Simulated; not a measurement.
# What VInS3 (model cell, started as cubic perovskite with V in the octahedra) distorts into

Aim: this structure of VInS3 (model cell, started as cubic perovskite with V in the octahedra) is to be tested for unstable modes, and one is followed downhill.

Main program and level: unnamed code; DFT PBEsol, scalar-relativistic, plane waves, PAW; PAW set soft_1.

The structure was built from a prototype and need not be the compound's stable phase.

## 1. Starting point

It takes space group Pm-3m (No. 221, cubic). The conventional cell has a = 4.579 Å, b = 4.579 Å, c = 4.579 Å, α = 90.00°, β = 90.00°, γ = 90.00°. Nearest to In lie 12 S at 3.24 Å. V has 6 S at 2.29 Å nearest. S has 2 V at 2.29 Å and 4 In at 3.24 Å nearest. Farther neighbours and most contacts between anions are not listed.

As a file:

```cif
data_structure
_symmetry_space_group_name_H-M 'Pm-3m'
_symmetry_Int_Tables_number 221
_cell_length_a 4.5792
_cell_length_b 4.5792
_cell_length_c 4.5792
_cell_angle_alpha 90.000
_cell_angle_beta 90.000
_cell_angle_gamma 90.000
_cell_volume 96.02
loop_
_atom_site_label
_atom_site_type_symbol
_atom_site_symmetry_multiplicity
_atom_site_Wyckoff_symbol
_atom_site_fract_x
_atom_site_fract_y
_atom_site_fract_z
_atom_site_occupancy
In1 In 1 a 0.00000 0.00000 0.00000 1
V1 V 1 b 0.50000 0.50000 0.50000 1
S1 S 3 c 0.50000 0.50000 0.00000 1
```

## 2. The dispersion

The cell comes from relaxations at this level that are not shown. Stability and thermal properties need the whole zone. Linear response on a 4×4×4 q mesh gives force constants as far as a supercell of that size would.

Input file input.yaml:

```yaml
crystal:
  lattice:
    - [4.5791567302, 0.0, 0.0]
    - [0.0, 4.5791567302, 0.0]
    - [0.0, 0.0, 4.5791567302]
  atoms:
    - { symbol: In, position: [0.0, 0.0, 0.0] }
    - { symbol: V, position: [0.5, 0.5, 0.5] }
    - { symbol: S, position: [0.5, 0.5, 0.0] }
    - { symbol: S, position: [0.5, 0.0, 0.5] }
    - { symbol: S, position: [0.0, 0.5, 0.5] }
kpoints:
  mp_grid: { grid: [8, 8, 8] }
hamiltonian:
  xc: pbesol
  pseudopotentials: { kind: paw, paw: { folder: soft_1 }, xc_functional: pbe }
scf:
  occupations: { method: methfessel_paxton, width: 0.2 }
output:
  eigenvalues: true
phonons:
  method: dfpt
  qmesh: [4, 4, 4]
  temperatures: { t_max: 1000, t_step: 50 }
  qpath:
    path:
      - [[0.0, 0.0, 0.0], [0.0, 0.5, 0.0], [0.5, 0.5, 0.0], [0.0, 0.0, 0.0], [0.5, 0.5, 0.5], [0.0, 0.5, 0.0]]
      - [[0.5, 0.5, 0.5], [0.5, 0.5, 0.0]]
    npoints: 10
```

Started as:

```
> dft run input.yaml --threads 4 --pin off --max-ram 16384MiB --backend cpu --events-out ev --progress --plain --runs-dir out
```

Numbers of over 12 decimals in the logs are rounded to 6 here.

The log of the run:

```text
Engine: dft, aarch64-unknown-linux-gnu
Pseudopotentials: kind: paw
Pseudopotential: In, paw, valence charge 13, recommended cutoff 420 eV (normal), soft_1/In.paw
Pseudopotential: V, paw, valence charge 13, recommended cutoff 420 eV (normal), soft_1/V.paw
Pseudopotential: S, paw, valence charge 6, recommended cutoff 420 eV (normal), soft_1/S.paw
Functional definition: PBEsol
  exchange = pbesol_x
  correlation = pbesol_c
Crystal: 5 atoms, lattice volume = 96.019 Å³
Basis set: ecut = 420 eV, 1863 PW (Γ), exchange–correlation on 64×64×64 points (8 copies of the dense FFT grid, shifted against one another)
Bands: 27, of which v1, the nominal top of the filled ones, is band 22 counted from 1 (21 counted from 0)
Symmetry: 48 space group operations
k-points: 35 of 512
Non-local potential: In, projectors of the file, l = 0: 2, l = 1: 2, l = 2: 2, l = 3: 1
Non-local potential: V, projectors of the file, l = 0: 3, l = 1: 2, l = 2: 3, l = 3: 1
Non-local potential: S, projectors of the file, l = 0: 2, l = 1: 2, l = 2: 1
PAW form: soft (Blöchl's): semilocal exchange-correlation on the pseudo side does not see the compensation charge
PAW frozen core: In, regenerated for the run's functional, and the local potential with it (the file was generated under x = pbe(κ = 0.804, μ = 0.219515), c = pbe(β = 0.066725))
PAW frozen core: V, regenerated for the run's functional, and the local potential with it (the file was generated under x = pbe(κ = 0.804, μ = 0.219515), c = pbe(β = 0.066725))
PAW frozen core: S, regenerated for the run's functional, and the local potential with it (the file was generated under x = pbe(κ = 0.804, μ = 0.219515), c = pbe(β = 0.066725))
PAW one-centre angular grid: In, 590 points (default); XC on 64 Gauss nodes
PAW one-centre angular grid: V, 590 points (default); XC on 64 Gauss nodes
PAW one-centre angular grid: S, 110 points (default); XC on 64 Gauss nodes
Initial density: superposition of atomic densities (chi_scale 0.1, normalization cell, long waves kept (reshape's long-wave potential 0.00 eV rms))
Initial wavefunctions: pseudopotential atomic-orbital guess
Functional: x = pbesol(κ = 0.804, μ = 0.123457), c = pbesol(β = 0.046)
SCF iter   1: F=—  HF=-11068.973042 eV  |F-HF|=—  |Δ(HF+E_count)|=         —  Δρ=1.11e-1  dr2=2.20e1  ethr=3.10e-3  ⟨swp⟩=7.8  Hψ=10026  notcnv=0  defer=2
automatic band count: the SCF goes on with 32 bands, as 27 were too few: the levels above may hold too much charge
preconditioner: auto → Kerker (q_TF=auto, 2.396 Å⁻¹)  [metal: Δε(μ)=0.013 eV  Ē_g=11.199 eV  σ=0.200 eV  W_gap=0.05  n_scr=26 (ndim 8)  ℏωp=22.7 eV  f_vac=0.000  D(μ)=5.23/eV (n_scr^D=56)]
SCF iter   2: F=—  HF=-11067.981142 eV  |F-HF|=—  |Δ(HF+E_count)|=   9.92e-1  S|Δr|=    0.00e0  Δρ=5.73e-2  dr2=6.55e0  ethr=3.10e-3  ⟨swp⟩=2.0  Hψ=1505  notcnv=0  defer=27
SCF iter   3: F=—  HF=-11067.479265 eV  |F-HF|=—  |Δ(HF+E_count)|=   5.02e-1  S|Δr|=    0.00e0  Δρ=1.06e-2  dr2=2.31e-1  ethr=3.10e-3  ⟨swp⟩=2.1  Hψ=1394  notcnv=0  defer=25
SCF iter   4: F=—  HF=-11067.465297 eV  |F-HF|=—  |Δ(HF+E_count)|=   1.40e-2  S|Δr|=    0.00e0  Δρ=3.11e-3  dr2=9.35e-3  ethr=5.26e-4  ⟨swp⟩=1.1  Hψ=1395  notcnv=0  defer=63
SCF iter   5: F=—  HF=-11067.464607 eV  |F-HF|=—  |Δ(HF+E_count)|=   6.90e-4  S|Δr|=    0.00e0  Δρ=9.83e-4  dr2=1.22e-3  ethr=2.12e-5  ⟨swp⟩=1.6  Hψ=1133  notcnv=0  defer=63
SCF iter   6: F=—  HF=-11067.464524 eV  |F-HF|=—  |Δ(HF+E_count)|=   8.25e-5  S|Δr|=    0.00e0  Δρ=4.27e-4  dr2=2.21e-4  ethr=2.78e-6  ⟨swp⟩=2.1  Hψ=1420  notcnv=0  defer=63
SCF iter   7: F=—  HF=-11067.464506 eV  |F-HF|=—  |Δ(HF+E_count)|=   1.83e-5  S|Δr|=    0.00e0  Δρ=1.01e-4  dr2=1.17e-5  ethr=5.03e-7  ⟨swp⟩=1.9  Hψ=1226  notcnv=0  defer=63
SCF iter   8: F=—  HF=-11067.464497 eV  |F-HF|=—  |Δ(HF+E_count)|=   8.60e-6  S|Δr|=    0.00e0  Δρ=2.59e-5  dr2=9.69e-7  ethr=2.65e-8  ⟨swp⟩=2.1  Hψ=1599  notcnv=0  defer=63
SCF iter   9: F=—  HF=-11067.464503 eV  |F-HF|=—  |Δ(HF+E_count)|=   5.96e-6  S|Δr|=    0.00e0  Δρ=3.63e-6  dr2=1.60e-8  ethr=2.20e-9  ⟨swp⟩=1.6  Hψ=1149  notcnv=0  defer=63
SCF iter  10: F=—  HF=-11067.464503 eV  |F-HF|=—  |Δ(HF+E_count)|=   1.41e-9  S|Δr|=    0.00e0  Δρ=7.27e-7  dr2=9.19e-10  ethr=3.63e-11  ⟨swp⟩=2.3  Hψ=1604  notcnv=0  defer=63
[...]
SCF 1 converged in 12 iterations: F = -11067.464503 eV  dr2 = 1.46e-12
  greatest PAW one-centre occupation: 1.000 electrons in one spin orbital (limit 2), on the V atom at site 1 (counted from 0), in its partial waves of l = 0
Initial density: read from a saved state, or passed on in memory by an earlier SCF of this step, an earlier step, the calling program or the single point that the run made first
[...]
SCF iter   1: F=—  HF=-11067.464505 eV  |F-HF|=—  |Δ(HF+E_count)|=         —  Δρ=3.65e-6  dr2=2.31e-8  ethr=1.82e-6  ⟨swp⟩=3.2  Hψ=6850  notcnv=0
eigensolver tolerance schedule: the retry pair's looser diagonalisation over-reported the residual by 34557.02 of it (diagonalisation noise at an unbounded share of the residual, at the tolerance the schedule requests for it); recorded, not acted on — ethr = c·dr2/N_el stays at c = 1.0e-1
preconditioner: auto → Kerker (q_TF=auto, 2.396 Å⁻¹)  [metal: Δε(μ)=0.009 eV  Ē_g=9.034 eV  σ=0.200 eV  W_gap=0.04  n_scr=26 (ndim 8)  ℏωp=22.7 eV  f_vac=0.000  D(μ)=4.95/eV (n_scr^D=32)]
SCF iter   2: F=—  HF=-11067.464503 eV  |F-HF|=—  |Δ(HF+E_count)|=   1.32e-6  S|Δr|=    0.00e0  Δρ=2.02e-6  dr2=6.39e-9  ethr=5.26e-11  ⟨swp⟩=4.0  Hψ=2596  notcnv=0
SCF iter   3: F=—  HF=-11067.464503 eV  |F-HF|=—  |Δ(HF+E_count)|=  2.53e-10  S|Δr|=    0.00e0  Δρ=1.27e-6  dr2=2.64e-9  ethr=1.45e-11  ⟨swp⟩=1.0  Hψ=945  notcnv=0
SCF iter   4: F=—  HF=-11067.464503 eV  |F-HF|=—  |Δ(HF+E_count)|=  1.46e-10  S|Δr|=    0.00e0  Δρ=6.27e-7  dr2=6.71e-10  ethr=6.00e-12  ⟨swp⟩=1.0  Hψ=946  notcnv=0
SCF iter   5: F=—  HF=-11067.464503 eV  |F-HF|=—  |Δ(HF+E_count)|=  1.46e-11  S|Δr|=    0.00e0  Δρ=5.37e-7  dr2=4.95e-10  ethr=1.52e-12  ⟨swp⟩=1.1  Hψ=947  notcnv=0
SCF iter   6: F=—  HF=-11067.464503 eV  |F-HF|=—  |Δ(HF+E_count)|=  2.91e-11  S|Δr|=    0.00e0  Δρ=2.37e-7  dr2=1.01e-10  ethr=1.13e-12  ⟨swp⟩=1.0  Hψ=945  notcnv=0
SCF iter   7: F=—  HF=-11067.464503 eV  |F-HF|=—  |Δ(HF+E_count)|=  5.46e-12  S|Δr|=    0.00e0  Δρ=9.42e-8  dr2=1.66e-11  ethr=1.00e-12  ⟨swp⟩=1.0  Hψ=945  notcnv=0
SCF iter   8: F=—  HF=-11067.464503 eV  |F-HF|=—  |Δ(HF+E_count)|=  1.82e-12  S|Δr|=    0.00e0  Δρ=2.18e-7  dr2=8.21e-11  ethr=1.00e-12  ⟨swp⟩=2.2  Hψ=1648  notcnv=0  recentre
[...]
WARN: eigensolver did not converge in 5 slots of this pass, the one above among them; of largest residual over every band (k=4): 1 band(s) unlocked (lowest unlocked band 31, counted from 0; max residual 1.42e-5 eV among the unlocked bands, 1.42e-5 eV over every band); of lowest unlocked band (k=4): band 31
NSCF: frozen V_eff on 125 k-points
DFPT response loops at q = (0, 0, 0) (fractional): preconditioner auto → Kerker (q_TF=auto, 2.396 Å⁻¹) (partly filled bands, converged f_vac=0.000); β = 1.00, the filter's whole step (`scf.mixing.beta` (0.50) is not read by the response loops under this deck's `scf.mixing.preconditioner`; to damp them name `kerker` or `kerker_dos`, under which they read `scf.mixing.beta`, and type it under 1.00, their step now; both keys bind the ground state too); Broyden in place of MSR1
NSCF: frozen V_eff on 400 k-points
DFPT response loops at q = (0, 0, 0.25) (fractional): mixed as the last ones told, above
NSCF: frozen V_eff on 250 k-points
DFPT response loops at q = (0, 0, -0.5) (fractional): mixed as the last ones told, above
NSCF: frozen V_eff on 640 k-points
DFPT response loops at q = (0, 0.25, 0.25) (fractional): mixed as the last ones told, above
NSCF: frozen V_eff on 400 k-points
DFPT response loops at q = (0, 0.25, -0.5) (fractional): mixed as the last ones told, above
NSCF: frozen V_eff on 250 k-points
DFPT response loops at q = (0, -0.5, -0.5) (fractional): mixed as the last ones told, above
NSCF: frozen V_eff on 1024 k-points
DFPT response loops at q = (0.25, 0.25, 0.25) (fractional): mixed as the last ones told, above
NSCF: frozen V_eff on 640 k-points
DFPT response loops at q = (0.25, 0.25, -0.5) (fractional): mixed as the last ones told, above
NSCF: frozen V_eff on 400 k-points
DFPT response loops at q = (0.25, -0.5, -0.5) (fractional): mixed as the last ones told, above
NSCF: frozen V_eff on 250 k-points
DFPT response loops at q = (-0.5, -0.5, -0.5) (fractional): mixed as the last ones told, above
SCF converged after 12 iterations
Stability not checked: this state was not tested for a lower state beside it, because cold or Methfessel-Paxton smearing, or corrected tetrahedra, fill the levels in a way that the test cannot read (fill_not_monotonic; see scf.lower_state_search)
Free energy (F): -11067.464503 eV
Harris-Foulkes:  -11067.464503 eV  (|F-HF|=3.64e-12)
Internal energy: -11067.445656 eV  (E = F + TS)
E sigma→0 (E₀):  -11067.459791 eV
Entropy (-TS):   -0.018847 eV (-3.769 meV/atom)
Fermi energy:    8.750439 eV
--- Per-component energies (eV) ---
  E_band       = -249.840573
  E_kinetic    = 827.299031
  E_local      = -2936.281243  (includes V_loc(G=0)·N_el)
  E_nonlocal   = 514.295107
  E_hartree    = 1168.867736
  E_xc         = -520.904225
  E_vxc        = -483.332872  (∫ρ·V_xc dr)
  E_paw        = -7008.401448  (= ΣΔE_a)
  E_vpaw       = -509.557141  (= ΣTr[D̂ρ^β])
  E_aug_tail   = 0.001108  (compensation charges beyond the density's cutoff)
  E_ewald      = -3112.893153
  E_core_change = 0.571431  (= ΣΔE_core)
  E_smearing   = -0.018847  (= −TS)
  E_closure    = -0.000000  (closes the sum)
  Σ components = -11067.464503   (vs F -11067.464503, Δ=0.00e0)
--- Band table (eV; the first three rows and the last of 35) ---
  k-point 0: bands = [... 18 lower, 7.4046, 7.8562, 7.8562, 7.8562, 8.1432, 8.1432, 8.1432, 9.3319, ... 6 higher]
  k-point 1: bands = [... 18 lower, 7.3028, 7.7559, 7.8610, 7.8936, 7.8936, 8.6144, 8.6144, 9.3387, ... 6 higher]
  k-point 2: bands = [... 18 lower, 7.0781, 7.8728, 7.9704, 7.9704, 7.9916, 9.2363, 9.2363, 9.3514, ... 6 higher]
  k-point 34: bands = [... 18 lower, 5.2562, 9.0711, 9.0711, 9.0711, 9.6338, 9.6338, 9.6338, 14.2089, ... 6 higher]
--- Phonons (Γ-DFPT): 4 representative perturbations + reference (Σ response iterations 12) ---
  ASR residual: 1.442e-5 → 0.000e0 eV/Å²; symmetrization residual: 8.138e-6 eV/Å²
  ASR residual per site (eV/Å²): 1.44e-5 1.13e-5 8.32e-6 8.32e-6 8.32e-6
  Γ frequencies (cm⁻¹): -76.80 -76.80 -76.80 0.00 0.00 0.00 58.48 58.48 58.48 71.36 71.36 71.36 331.87 331.87 331.87
--- Phonons (arbitrary-q DFPT): 10 irreducible q on the 4×4×4 mesh ---
  q = [0.0000, 0.0000, 0.0000] (star 1, of the zone-centre solve; hermiticity 1.61e-6, symmetrization 5.05e-12): -76.80 -76.80 -76.80 0.00 0.00 0.00 58.48 58.48 58.48 71.36 71.36 71.36 331.87 331.87 331.87
  q = [0.0000, 0.0000, 0.2500] (star 6, 9 solved perturbations in 1560 linear systems a pass and spin channel, the states on 200 of 512 k-point pairs; hermiticity 1.51e-6, symmetrization 1.29e-12): -132.35 -65.22 -65.22 18.08 18.08 22.94 32.38 32.38 42.48 88.03 88.03 94.96 321.53 321.53 343.96
  q = [0.0000, 0.0000, -0.5000] (star 3, 9 solved perturbations in 975 linear systems a pass and spin channel, the states on 125 of 512 k-point pairs; hermiticity 1.65e-6, symmetrization 5.11e-8): -68.25 -68.25 -11.96 -11.96 23.18 23.18 30.02 98.53 102.87 129.01 129.01 180.34 303.14 303.14 382.35
  q = [0.0000, 0.2500, 0.2500] (star 12, 9 solved perturbations in 2460 linear systems a pass and spin channel, the states on 320 of 512 k-point pairs; hermiticity 1.36e-6, symmetrization 1.83e-13): -125.44 -97.36 -85.28 -82.12 11.30 25.06 30.13 70.36 82.18 97.07 101.89 152.02 309.58 319.58 362.87
  q = [0.0000, 0.2500, -0.5000] (star 12, 15 solved perturbations on 200 of 512 k-point pairs; hermiticity 9.41e-7, symmetrization 2.86e-7): -109.47 -107.37 -95.86 -31.03 9.57 30.13 72.92 97.33 108.39 121.68 184.84 192.04 289.77 290.38 393.36
  q = [0.0000, -0.5000, -0.5000] (star 3, 9 solved perturbations in 975 linear systems a pass and spin channel, the states on 125 of 512 k-point pairs; hermiticity 2.07e-6, symmetrization 1.43e-7): -157.31 -108.78 -45.33 -45.33 21.40 103.45 103.45 113.56 113.56 137.72 198.17 198.17 210.19 268.32 411.42
  q = [0.2500, 0.2500, 0.2500] (star 8, 4 solved perturbations in 1376 linear systems a pass and spin channel, the states on 512 of 512 k-point pairs; hermiticity 1.15e-6, symmetrization 1.79e-12): -111.75 -111.75 -96.05 -65.06 -30.42 -30.42 90.08 103.25 103.25 148.34 148.34 156.44 318.45 318.45 385.32
  q = [0.2500, 0.2500, -0.5000] (star 12, 9 solved perturbations in 2460 linear systems a pass and spin channel, the states on 320 of 512 k-point pairs; hermiticity 8.49e-7, symmetrization 1.19e-7): -112.67 -111.12 -110.49 -57.24 -23.45 -5.20 95.39 105.28 149.23 181.43 184.15 200.21 271.58 298.87 413.50
  q = [0.2500, -0.5000, -0.5000] (star 6, 9 solved perturbations in 1560 linear systems a pass and spin channel, the states on 200 of 512 k-point pairs; hermiticity 1.40e-6, symmetrization 1.79e-7): -157.00 -118.25 -118.25 -28.14 -28.14 18.34 79.92 99.68 181.87 181.87 200.48 200.48 207.67 261.90 432.99
  q = [-0.5000, -0.5000, -0.5000] (star 1, 4 solved perturbations in 350 linear systems a pass and spin channel, the states on 125 of 512 k-point pairs; hermiticity 2.40e-6, symmetrization 2.10e-8): -170.04 -170.04 -156.45 -156.45 -156.45 14.48 14.48 14.48 193.77 193.77 193.77 206.33 206.33 206.33 447.37
  sum rule: each row above includes the acoustic sum rule's correction from the zone centre's row sums; it moved no ω² by more than (0.27 cm⁻¹)²
  mesh force constants: q→R imaginary residual 8.96e-19; ASR residual 1.442e-5 → 0.000e0 eV/Å²; symmetrization residual 3.997e-15 eV/Å²
  interpolated dispersion: 62 rows × 15 modes
  density of states and harmonic sums: on the 16×16×16 q-mesh, interpolated from the force constants of a 4×4×4 supercell (no non-analytic term)
  largest difference from the sums on the solved wave vectors: F 4.12e-2 eV, S 6.20e-5 and C_V 2.07e-5 eV/K
  zero-point energy: 0.106143 eV/cell   skipped modes (ω ≤ 0): 798, of them read as no rigid motion or as one in doubt: 795 (4.912e0 modes/cell left out, lowest -170.04 cm⁻¹)   left out of the sums: 3.28e-1 of the cell's modes: C_V's classical limit lies that fraction below 3 k_B per atom; for a crystal, a wire or a layer, F and S can be off by more, and a phonons.interpolated_qmesh denser along its periods is the remedy for the sampling
```

Wall time 18 min (4 threads of Arm Neoverse V1, shared host); peak memory 3.4 GiB; 70 min of CPU time.

In the SCF lines HF is the Harris–Foulkes energy and dr2 the Hartree energy of the density residual, in eV; the loop may stop once dr2 is under the threshold and the program's other checks hold. Hψ counts applications of the Hamiltonian.

This run has no spin polarisation, although V can carry a moment.

Numbers from this step:

* volume per atom: 19.20 Å³
* gap on the k-mesh: 0 eV
* sum-rule residual before enforcement: 1.44e-5 eV/Å²
* lowest frequency on the path: -170.0 cm⁻¹
* point group: m-3m
* highest frequency on the path or at a solved wavevector: 447.5 cm⁻¹
* highest optical mode at the zone centre (no LO-TO term): 331.9 cm⁻¹
* lowest optical zone-centre mode: -76.8 cm⁻¹
* lowest mode on the q mesh (acoustic modes at Γ apart): -170.0 cm⁻¹

Frequencies (cm⁻¹) solved at each irreducible wavevector; negative means imaginary. Frequencies by wavevector, by row:

| q in reciprocal lattice units | star | mode 1 | mode 2 | mode 3 | mode 4 | mode 13 | mode 14 | mode 15 |
| --- | --- | --- | --- | --- | --- | --- | --- | --- |
| 0 0 0 | 1 | -76.8 | -76.8 | -76.8 | 0 | 331.9 | 331.9 | 331.9 |
| 0 0 0.25 | 6 | -132.3 | -65.2 | -65.2 | 18.1 | 321.5 | 321.5 | 344 |
| 0 0 -0.5 | 3 | -68.2 | -68.2 | -12 | -12 | 303.1 | 303.1 | 382.4 |
| 0 0.25 0.25 | 12 | -125.4 | -97.4 | -85.3 | -82.1 | 309.6 | 319.6 | 362.9 |
| 0 0.25 -0.5 | 12 | -109.5 | -107.4 | -95.9 | -31 | 289.8 | 290.4 | 393.4 |
| 0 -0.5 -0.5 | 3 | -157.3 | -108.8 | -45.3 | -45.3 | 210.2 | 268.3 | 411.4 |
| 0.25 0.25 0.25 | 8 | -111.8 | -111.8 | -96 | -65.1 | 318.4 | 318.4 | 385.3 |
| 0.25 0.25 -0.5 | 12 | -112.7 | -111.1 | -110.5 | -57.2 | 271.6 | 298.9 | 413.5 |
| 0.25 -0.5 -0.5 | 6 | -157 | -118.2 | -118.2 | -28.1 | 207.7 | 261.9 | 433 |
| -0.5 -0.5 -0.5 | 1 | -170 | -170 | -156.4 | -156.4 | 206.3 | 206.3 | 447.4 |

Interpolated from a 4×4×4 q mesh. Phonon branches along the path, in cm⁻¹:

| point | branch 1 | branch 2 | branch 3 | branch 4 | branch 12 | branch 13 | branch 14 | branch 15 |
| --- | --- | --- | --- | --- | --- | --- | --- | --- |
| Γ | -77 | -77 | -77 | 0 | 71 | 332 | 332 | 332 |
| halfway | -132 | -65 | -65 | 18 | 95 | 322 | 322 | 344 |
| X | -68 | -68 | -12 | -12 | 180 | 303 | 303 | 382 |
| halfway | -110 | -107 | -96 | -31 | 192 | 290 | 290 | 393 |
| M | -157 | -109 | -45 | -45 | 198 | 210 | 268 | 411 |
| halfway | -125 | -97 | -85 | -82 | 152 | 310 | 320 | 363 |
| Γ | -77 | -77 | -77 | 0 | 71 | 332 | 332 | 332 |
| halfway | -112 | -112 | -96 | -65 | 156 | 318 | 318 | 385 |
| R | -170 | -170 | -156 | -156 | 206 | 206 | 206 | 447 |
| halfway | -113 | -111 | -110 | -57 | 200 | 272 | 299 | 414 |
| X | -68 | -68 | -12 | -12 | 180 | 303 | 303 | 382 |
| jump to R | -170 | -170 | -156 | -156 | 206 | 206 | 206 | 447 |
| halfway | -157 | -118 | -118 | -28 | 200 | 208 | 262 | 433 |
| M | -157 | -109 | -45 | -45 | 198 | 210 | 268 | 411 |

Symmetry leaves 10 wavevectors to solve. The lowest mode among them, the acoustic zeros apart, lies at q = (-0.5, -0.5, -0.5) and is imaginary, 170.0i cm⁻¹, so the energy falls along it.

(Continued in part 2 of 3.)

[Logs are printed without paths, hosts, clocks, repeated set-up lines and the standing remarks that a program may print on its own settings, such as how far it seeks lower states.]

[Hosts, paths, dates, database ids (printed as entryN), source tags and the programs' standing remarks are cut or masked in the printed files.]
